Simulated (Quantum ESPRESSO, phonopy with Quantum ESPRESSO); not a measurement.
# Grüneisen parameters and expansion of CdF2 (Fm-3m), part 7 of 9

Wanted: mode Grüneisen parameters of CdF2 and a free-energy fit over volumes.

Quantum ESPRESSO 7.5; DFT LDA, scalar-relativistic, plane waves, GBRV ultrasoft pseudopotentials.

So far. Step 13 (Ground state at this cell, V/V0 0.985): The run ends at a pressure of 2.07 GPa. Step 14 (Zone-centre response): The Born charges sum to zero within 9.5e-4 e; the rest is removed before use. Acoustic frequencies in this log differ from zero by the error of the sum rule, which ph.x does not impose.

## (16) Lattice dynamics at this volume, V/V0 0.985

This step: DFT LDA, scalar-relativistic, plane waves, GBRV ultrasoft pseudopotentials (phonopy with Quantum ESPRESSO 4.10.0 / 7.5).

Elapsed: 5 min, on 8 threads of Arm Neoverse N1, shared host.

Phonopy, LO-TO term from ph.x's tensors. Phonon branches along the path, in cm⁻¹:

| point | branch 1 | branch 2 | branch 3 | branch 4 | branch 5 | branch 6 | branch 7 | branch 8 | branch 9 |
| --- | --- | --- | --- | --- | --- | --- | --- | --- | --- |
| Γ | 0 | 0 | 0 | 250 | 250 | 328 | 328 | 328 | 399 |
| halfway | 70 | 70 | 150 | 216 | 216 | 255 | 358 | 358 | 410 |
| X | 113 | 113 | 134 | 170 | 170 | 204 | 376 | 376 | 422 |
| halfway | 112 | 124 | 135 | 180 | 180 | 207 | 372 | 374 | 419 |
| U | 109 | 144 | 147 | 171 | 205 | 237 | 358 | 369 | 411 |
| jump to K | 109 | 144 | 147 | 171 | 205 | 237 | 358 | 369 | 411 |
| halfway | 78 | 83 | 149 | 210 | 288 | 292 | 321 | 345 | 390 |
| Γ | 0 | 0 | 0 | 250 | 250 | 328 | 328 | 328 | 399 |
| halfway | 64 | 64 | 132 | 258 | 258 | 322 | 323 | 323 | 385 |
| L | 89 | 89 | 193 | 276 | 276 | 311 | 311 | 315 | 370 |
| halfway | 102 | 126 | 180 | 192 | 228 | 306 | 306 | 368 | 394 |
| W | 124 | 131 | 158 | 158 | 184 | 300 | 300 | 391 | 407 |
| halfway | 119 | 127 | 132 | 177 | 183 | 225 | 357 | 382 | 416 |
| X | 113 | 113 | 134 | 170 | 170 | 204 | 376 | 376 | 422 |

The phonon branches as a text plot (rows in cm⁻¹):

```
    413 |    **************                              ********
    395 |****              *****************          *******
    378 |         ********                  ********** **    ****
    360 |     ****      ******                       **      **
    343 |  ***             *  *****                 *
    325 |**                 **  ****************  **       **
    308 |  **                 ** **            ************
    290 |    *              **  *                          *
    272 |                  *  ** **            *****
    255 |**   **            **     ************     *       *
    237 |  ***            *        **               **
    220 |     ****      ** *     **                  ***     *
    202 |       ** ***** **   ***                       *     ***
    185 |         *    **   **                 ********  *******
    167 |       ** ****  *******                       *** ** ***
    149 |     **   **    ***    *            **         *****
    132 |            ****   **              *         ** ********
    114 |    *     ********   ** **                  * ***  *****
     97 |         *        *****           *     ******
     79 |  **   **              *  **        ****
     62 |    ***                 **      ** *
     44 | ***                      ***  *  *
     26 | *                          *  ***
      9 |*                            **
         Γ           X  U|K            Γ         L        W     X
```

No mode is imaginary beyond numerical noise along the path. The highest zone-centre mode (no LO–TO term) moved by +2.8 % for a volume change of -1.5 %.

The time given is that of the 2 pw.x runs on displaced cells behind this step.

## (17) Self-consistent run, V/V0 1.03

A tight ground state at this cell gives the energy of this member; its pressure is the stress at this cutoff, which can carry an offset from the finite basis.

This step: DFT LDA, scalar-relativistic, plane waves, GBRV ultrasoft pseudopotentials (Quantum ESPRESSO 7.5).

System of this step: CdF2. Symmetry: Fm-3m, No. 225, cubic system. Conventional cell: a = 5.360 Å, b = 5.360 Å, c = 5.360 Å, α = 90.00°, β = 90.00°, γ = 90.00°. Cd has 8 F at 2.32 Å nearest. F has 4 Cd at 2.32 Å nearest. Farther neighbours and most contacts between anions are not listed.

File scf.in:

```
&CONTROL
  calculation = 'scf'
  prefix      = 'x'
  outdir      = './tmp'
  pseudo_dir  = './pseudo'
  tprnfor     = .true.
  tstress     = .true.
/
&SYSTEM
  ibrav       = 0
  nat         = 3
  ntyp        = 2
  ecutwfc     = 45.0
  ecutrho     = 270.0
  occupations = 'fixed'
  nbnd        = 15
/
&ELECTRONS
  conv_thr         = 1.0d-12
  mixing_beta      = 0.7
  electron_maxstep = 100
/
ATOMIC_SPECIES
 Cd    112.4140  Cd.upf
 F      18.9984  F.upf
CELL_PARAMETERS angstrom
     0.000000000    2.679997848    2.679997848
     2.679997848    0.000000000    2.679997848
     2.679997848    2.679997848    0.000000000
ATOMIC_POSITIONS crystal
 Cd     0.000000000   0.000000000   0.000000000
 F      0.250000000   0.250000000   0.250000000
 F      0.750000000   0.750000000   0.750000000
K_POINTS automatic
 8 8 8 0 0 0
```

Run with:

```sh
OMP_NUM_THREADS=1 mpirun -n 8 pw.x -nk 8 -in scf.in > scf.out
```

Log:

```text
[banner, memory and clock lines left out]
Program PWSCF v.7.5

     Message from routine setup:
     using ibrav=0 with symmetry is DISCOURAGED, use correct ibrav instead

     G-vector sticks info

     bravais-lattice index     =            0
     lattice parameter (alat)  =       7.1622  a.u.
     unit-cell volume          =     259.7945 (a.u.)^3
     number of atoms/cell      =            3
     number of atomic types    =            2
     number of electrons       =        26.00
[...]
Total force =     0.000000     Total SCF correction =     0.000000

     Computing stress (Cartesian axis) and pressure

     negative rho (up, down):  2.088E-02 0.000E+00
          total   stress  (Ry/bohr**3)                   (kbar)     P=      -34.23
  -0.00023271  -0.00000000   0.00000000          -34.23       -0.00        0.00
  -0.00000000  -0.00023271   0.00000000           -0.00      -34.23        0.00
   0.00000000   0.00000000  -0.00023271            0.00        0.00      -34.23

     XML data file, charge density, pseudopotentials, collected wavefunctions
[key lines of the parts left out:]
!    total energy              =    -211.79160005 Ry
convergence has been achieved in  10 iterations
```

Elapsed: 4.2 s, on 8 MPI ranks.

The run ends at a pressure of -3.42 GPa.

## (18) Zone-centre response

In a polar crystal the Born charges and ε∞ give the long-range dipole term that a finite supercell misses. They are those of this k-mesh and were not tested on a denser one; where the gap is small they converge slowly, and the LO modes with them.

File ph.in:

```
phonons
&INPUTPH
  prefix = 'x'
  outdir = './tmp'
  fildyn = 'x.dyn'
  tr2_ph = 1.0d-18
  epsil  = .true.
/
0.000000000 0.000000000 0.000000000
```

scf.in is that of step 17.

Run with:

```sh
OMP_NUM_THREADS=1 mpirun -n 8 ph.x -nk 8 -in ph.in > ph.out
```

Log:

```text
[banner, memory and clock lines left out]
Program PHONON v.7.5

     ./tmp/x.save/

     IMPORTANT: XC functional enforced from input :
     Exchange-correlation= PZ
                           (   1   1   0   0   0   0   0)
     Any further DFT definition will be discarded
     Please, verify this is what you really want

     G-vector sticks info

     negative rho (up, down):  2.088E-02 0.000E+00
     Reading collected, re-writing distributed wavefunctions in ./tmp/

     Number and degeneracy of irreps per q-point
       N         xq(1)         xq(2)         xq(3)   N irreps
[...]
freq (    1) =      -0.246264 [THz] =      -8.214469 [cm-1]
     freq (    2) =      -0.246264 [THz] =      -8.214469 [cm-1]
     freq (    3) =      -0.246264 [THz] =      -8.214469 [cm-1]
[...]
freq (    8) =       9.009225 [THz] =     300.515387 [cm-1]
     freq (    9) =       9.009225 [THz] =     300.515387 [cm-1]
 **************************************************************************

     Mode symmetry, O_h (m-3m)  point group:

     freq (   1-   3) =         -8.2  [cm-1]   --> T_1u G_15  G_4- I
     freq (   4-   6) =        219.0  [cm-1]   --> T_1u G_15  G_4- I
     freq (   7-   9) =        300.5  [cm-1]   --> T_2g G_25' G_5+ R
```

Wall time 82 s (8 MPI ranks).

ε∞:

```
2.93 0.00 0.00
0.00 2.93 0.00
0.00 0.00 2.93
```

The Born charges sum to zero within 0.0010 e; the rest is removed before use. Acoustic frequencies in this log differ from zero by the error of the sum rule, which ph.x does not impose.

## (19) A displaced supercell

One atom (for the harmonic constants) or a pair of atoms (for the cubic ones) is moved by a few hundredths of an ångström; the forces on all atoms give a column of force constants. The threshold is tight because the forces are small.

System of this step: CdF2. The structure is orthorhombic, space group Imm2 (No. 44). The conventional cell has a = 7.580 Å, b = 10.720 Å, c = 7.580 Å, α = 90.00°, β = 90.00°, γ = 90.00°. Cd has 8 F at 2.30 to 2.34 Å nearest. Nearest to Cd lie 8 F at 2.32 Å. Nearest to F lie 4 Cd at 2.30 to 2.32 Å. Farther neighbours and most contacts between anions are not listed.

File disp-00001.in:

```
&CONTROL
  calculation = 'scf'
  prefix      = 'x'
  outdir      = './tmp'
  pseudo_dir  = './pseudo'
  tprnfor     = .true.
  disk_io     = 'none'
/
&SYSTEM
  ibrav       = 0
  nat         = 24
  ntyp        = 2
  ecutwfc     = 45.0
  ecutrho     = 270.0
  occupations = 'fixed'
  nbnd        = 106
/
&ELECTRONS
  conv_thr         = 1.0d-11
  mixing_beta      = 0.7
  electron_maxstep = 100
/
ATOMIC_SPECIES
 Cd    112.4140  Cd.upf
 F      18.9984  F.upf
CELL_PARAMETERS angstrom
     0.000000000    5.359995696    5.359995696
     5.359995696    0.000000000    5.359995696
     5.359995696    5.359995696    0.000000000
ATOMIC_POSITIONS crystal
 Cd     0.002638460   0.000000000   0.000000000
 Cd     0.500000000   0.000000000   0.000000000
 Cd     0.000000000   0.500000000   0.000000000
 Cd     0.500000000   0.500000000   0.000000000
 Cd     0.000000000   0.000000000   0.500000000
 Cd     0.500000000   0.000000000   0.500000000
 Cd     0.000000000   0.500000000   0.500000000
 Cd     0.500000000   0.500000000   0.500000000
 F      0.125000000   0.125000000   0.125000000
 F      0.625000000   0.125000000   0.125000000
 F      0.125000000   0.625000000   0.125000000
 F      0.625000000   0.625000000   0.125000000
 F      0.125000000   0.125000000   0.625000000
 F      0.625000000   0.125000000   0.625000000
 F      0.125000000   0.625000000   0.625000000
 F      0.625000000   0.625000000   0.625000000
 F      0.375000000   0.375000000   0.375000000
 F      0.875000000   0.375000000   0.375000000
 F      0.375000000   0.875000000   0.375000000
 F      0.875000000   0.875000000   0.375000000
 F      0.375000000   0.375000000   0.875000000
 F      0.875000000   0.375000000   0.875000000
 F      0.375000000   0.875000000   0.875000000
 F      0.875000000   0.875000000   0.875000000
K_POINTS automatic
 3 3 3 0 0 0
```

Run with:

```sh
OMP_NUM_THREADS=1 mpirun -n 4 pw.x -nk 4 -in disp-00001.in > disp-00001.out
```

Log:

```text
[banner, memory and clock lines left out]
Program PWSCF v.7.5

     Message from routine setup:
     using ibrav=0 with symmetry is DISCOURAGED, use correct ibrav instead

     G-vector sticks info

     bravais-lattice index     =            0
     lattice parameter (alat)  =      14.3245  a.u.
     unit-cell volume          =    2078.3559 (a.u.)^3
     number of atoms/cell      =           24
     number of atomic types    =            2
     number of electrons       =       208.00
[...]
atom    1 type  1   force =    -0.00000000   -0.00442115   -0.00442115
     atom    2 type  1   force =    -0.00000000    0.00143996    0.00143996
     atom    3 type  1   force =     0.00074282   -0.00056783    0.00069739
[...]
atom   23 type  2   force =    -0.00046931    0.00068371    0.00068371
     atom   24 type  2   force =     0.00035838    0.00058222    0.00058222

     Total force =     0.007303     Total SCF correction =     0.000002
     Message from routine punch:
     Nothing written, as per user request (disk_io='none')
[key lines of the parts left out:]
!    total energy              =   -1694.33265458 Ry
convergence has been achieved in  13 iterations
```

Wall time 3.7 min (4 MPI ranks).

## (20) Lattice dynamics at this volume, V/V0 1.03

This step: DFT LDA, scalar-relativistic, plane waves, GBRV ultrasoft pseudopotentials (phonopy with Quantum ESPRESSO 4.10.0 / 7.5).

Run time: 5.5 min. Hardware: 8 threads.

Phonopy, LO-TO term from ph.x's tensors. Phonon branches along the path, in cm⁻¹:

| point | branch 1 | branch 2 | branch 3 | branch 4 | branch 5 | branch 6 | branch 7 | branch 8 | branch 9 |
| --- | --- | --- | --- | --- | --- | --- | --- | --- | --- |
| Γ | 0 | 0 | 0 | 220 | 220 | 301 | 301 | 301 | 375 |
| halfway | 64 | 64 | 141 | 187 | 187 | 229 | 330 | 330 | 385 |
| X | 98 | 107 | 107 | 139 | 139 | 192 | 347 | 347 | 396 |
| halfway | 99 | 106 | 117 | 150 | 158 | 188 | 342 | 345 | 392 |
| U | 104 | 111 | 138 | 164 | 177 | 206 | 328 | 341 | 384 |
| jump to K | 104 | 111 | 138 | 164 | 177 | 207 | 328 | 341 | 384 |
| halfway | 76 | 77 | 137 | 182 | 258 | 267 | 292 | 321 | 365 |
| Γ | 0 | 0 | 0 | 220 | 220 | 301 | 301 | 301 | 375 |
| halfway | 62 | 62 | 120 | 229 | 229 | 296 | 296 | 299 | 360 |
| L | 86 | 86 | 177 | 250 | 250 | 280 | 280 | 294 | 345 |
| halfway | 97 | 120 | 160 | 172 | 200 | 277 | 277 | 341 | 367 |
| W | 94 | 115 | 150 | 150 | 154 | 271 | 271 | 362 | 380 |
| halfway | 96 | 111 | 120 | 148 | 174 | 196 | 328 | 353 | 390 |
| X | 98 | 107 | 107 | 139 | 139 | 192 | 347 | 347 | 396 |

The phonon branches as a text plot (rows in cm⁻¹):

```
    387 |    **************                              ********
    371 |****              *****************          ***
    354 |            **                     ***** **** **********
    338 |       ***** ********                   *    *       ***
    321 |    ***          *   *****                 **       *
    305 |****              *     **************   **        *
    288 | ***               **  *****       *********      *
    272 |                     ***                    ******
    255 |    *              *****                *         *
    239 |                  *     **          **** ***       *
    222 |**   **            **     **********       **
    206 |  ***            **       **                 *
    190 |     **** *******      ***                  * *     ****
    173 |       ***      **   **                ******* *    **
    157 |       ***    ** ******               *      *******  *
    140 |     **   ****  **     *            **        *** ******
    124 |              **  ***              *         *** *  *
    107 |    *     *********     **                  * *** ******
     91 |         *  **     ****           *    *******   *******
     74 |  **   **              *  **        ***
     58 |     **                 **      ** *
     41 | ****                     ***   ***
     25 | *                          *  *
      8 |*                            **
         Γ           X  U|K            Γ         L        W     X
```

No mode is imaginary beyond numerical noise along the path. The highest zone-centre mode (no LO–TO term) moved by -5.4 % for a volume change of +3.0 %.

The time given is that of the 2 pw.x runs on displaced cells behind this step.

## (21) Ground state at this cell, V/V0 0.97

A tight ground state at this cell gives the energy of this member; its pressure is the stress at this cutoff, which can carry an offset from the finite basis.

This step: DFT LDA, scalar-relativistic, plane waves, GBRV ultrasoft pseudopotentials (Quantum ESPRESSO 7.5).

System of this step: CdF2. It takes space group Fm-3m (No. 225, cubic). Conventional cell: a = 5.254 Å, b = 5.254 Å, c = 5.254 Å, α = 90.00°, β = 90.00°, γ = 90.00°. Nearest to Cd lie 8 F at 2.27 Å. Nearest to F lie 4 Cd at 2.27 Å. Farther neighbours and most contacts between anions are not listed.

Edit scf.in of step 18 so:

```diff
@@ -26,5 +26,5 @@
 CELL_PARAMETERS angstrom
-     0.000000000    2.679997848    2.679997848
-     2.679997848    0.000000000    2.679997848
-     2.679997848    2.679997848    0.000000000
+     0.000000000    2.626914565    2.626914565
+     2.626914565    0.000000000    2.626914565
+     2.626914565    2.626914565    0.000000000
 ATOMIC_POSITIONS crystal
```

Run with:

```sh
OMP_NUM_THREADS=1 mpirun -n 8 pw.x -nk 8 -in scf.in > scf.out
```

Log:

```text
[banner, memory and clock lines left out]
Program PWSCF v.7.5

     Message from routine setup:
     using ibrav=0 with symmetry is DISCOURAGED, use correct ibrav instead

     G-vector sticks info

     bravais-lattice index     =            0
     lattice parameter (alat)  =       7.0204  a.u.
     unit-cell volume          =     244.6608 (a.u.)^3
     number of atoms/cell      =            3
     number of atomic types    =            2
     number of electrons       =        26.00
[...]
Total force =     0.000000     Total SCF correction =     0.000000

     Computing stress (Cartesian axis) and pressure

     negative rho (up, down):  2.062E-02 0.000E+00
          total   stress  (Ry/bohr**3)                   (kbar)     P=       42.52
   0.00028902  -0.00000000  -0.00000000           42.52       -0.00       -0.00
  -0.00000000   0.00028902  -0.00000000           -0.00       42.52       -0.00
  -0.00000000  -0.00000000   0.00028902           -0.00       -0.00       42.52

     XML data file, charge density, pseudopotentials, collected wavefunctions
[key lines of the parts left out:]
!    total energy              =    -211.79133602 Ry
convergence has been achieved in  10 iterations
```

Run time: 4.6 s. Hardware: 8 MPI ranks.

The run ends at a pressure of 4.25 GPa.

## (22) Born charges and dielectric tensor

In a polar crystal the Born charges and ε∞ give the long-range dipole term that a finite supercell misses. They are those of this k-mesh and were not tested on a denser one; where the gap is small they converge slowly, and the LO modes with them.

ph.in is that of step 18.

scf.in is that of step 21.

Run with:

```sh
OMP_NUM_THREADS=1 mpirun -n 8 ph.x -nk 8 -in ph.in > ph.out
```

Log:

```text
[banner, memory and clock lines left out]
Program PHONON v.7.5

     ./tmp/x.save/

     IMPORTANT: XC functional enforced from input :
     Exchange-correlation= PZ
                           (   1   1   0   0   0   0   0)
     Any further DFT definition will be discarded
     Please, verify this is what you really want

     G-vector sticks info

     negative rho (up, down):  2.062E-02 0.000E+00
     Reading collected, re-writing distributed wavefunctions in ./tmp/

     Number and degeneracy of irreps per q-point
       N         xq(1)         xq(2)         xq(3)   N irreps
[...]
freq (    1) =      -0.274172 [THz] =      -9.145399 [cm-1]
     freq (    2) =      -0.274172 [THz] =      -9.145399 [cm-1]
     freq (    3) =      -0.274172 [THz] =      -9.145399 [cm-1]
[...]
freq (    8) =      10.086094 [THz] =     336.435869 [cm-1]
     freq (    9) =      10.086094 [THz] =     336.435869 [cm-1]
 **************************************************************************

     Mode symmetry, O_h (m-3m)  point group:

     freq (   1-   3) =         -9.1  [cm-1]   --> T_1u G_15  G_4- I
     freq (   4-   6) =        260.6  [cm-1]   --> T_1u G_15  G_4- I
     freq (   7-   9) =        336.4  [cm-1]   --> T_2g G_25' G_5+ R
```

Run time: 96 s. Hardware: 8 MPI ranks.

ε∞:

```
2.92 0.00 0.00
0.00 2.92 0.00
0.00 0.00 2.92
```

The Born charges sum to zero within 8.8e-4 e; the rest is removed before use. Acoustic frequencies in this log differ from zero by the error of the sum rule, which ph.x does not impose.

## (23) Forces on a displaced cell

One atom (for the harmonic constants) or a pair of atoms (for the cubic ones) is moved by a few hundredths of an ångström; the forces on all atoms give a column of force constants. The threshold is tight because the forces are small.

System of this step: CdF2. It takes space group Imm2 (No. 44, orthorhombic). Conventional cell: a = 7.430 Å, b = 10.508 Å, c = 7.430 Å, α = 90.00°, β = 90.00°, γ = 90.00°. Cd has 8 F at 2.26 to 2.29 Å nearest. Nearest to Cd lie 8 F at 2.27 Å. Cd has 8 F at 2.27 Å nearest. Nearest to F lie 4 Cd at 2.26 to 2.27 Å. Farther neighbours and most contacts between anions are not listed.

Edit disp-00001.in of step 19 so:

```diff
@@ -26,7 +26,7 @@
 CELL_PARAMETERS angstrom
-     0.000000000    5.359995696    5.359995696
-     5.359995696    0.000000000    5.359995696
-     5.359995696    5.359995696    0.000000000
+     0.000000000    5.253829130    5.253829130
+     5.253829130    0.000000000    5.253829130
+     5.253829130    5.253829130    0.000000000
 ATOMIC_POSITIONS crystal
- Cd     0.002638460   0.000000000   0.000000000
+ Cd     0.002691777   0.000000000   0.000000000
  Cd     0.500000000   0.000000000   0.000000000
```

Run with:

```sh
OMP_NUM_THREADS=1 mpirun -n 4 pw.x -nk 4 -in disp-00001.in > disp-00001.out
```

Log:

```text
[banner, memory and clock lines left out]
Program PWSCF v.7.5

     Message from routine setup:
     using ibrav=0 with symmetry is DISCOURAGED, use correct ibrav instead

     G-vector sticks info

     bravais-lattice index     =            0
     lattice parameter (alat)  =      14.0407  a.u.
     unit-cell volume          =    1957.2866 (a.u.)^3
     number of atoms/cell      =           24
     number of atomic types    =            2
     number of electrons       =       208.00
[...]
atom    1 type  1   force =    -0.00000000   -0.00573070   -0.00573070
     atom    2 type  1   force =    -0.00000000    0.00154496    0.00154496
     atom    3 type  1   force =     0.00080145   -0.00058202    0.00074343
[...]
atom   23 type  2   force =    -0.00087980    0.00103803    0.00103803
     atom   24 type  2   force =     0.00073761    0.00091399    0.00091399

     Total force =     0.009353     Total SCF correction =     0.000001
     Message from routine punch:
     Nothing written, as per user request (disk_io='none')
[key lines of the parts left out:]
!    total energy              =   -1694.33052370 Ry
convergence has been achieved in  13 iterations
```

Wall time 3.3 min (4 MPI ranks); 13 min of CPU time.

[end of part 7 of 9]

[Logs are printed without paths, hosts, clocks, repeated set-up lines and the standing remarks that a program may print on its own settings, such as how far it seeks lower states.]

[Hosts, paths, dates, database ids (printed as entryN), source tags and the programs' standing remarks are cut or masked in the printed files.]

[A step with changed settings may run another functional than the one named; its input shows which.]

[Of the runs on displaced cells, only some may be shown.]
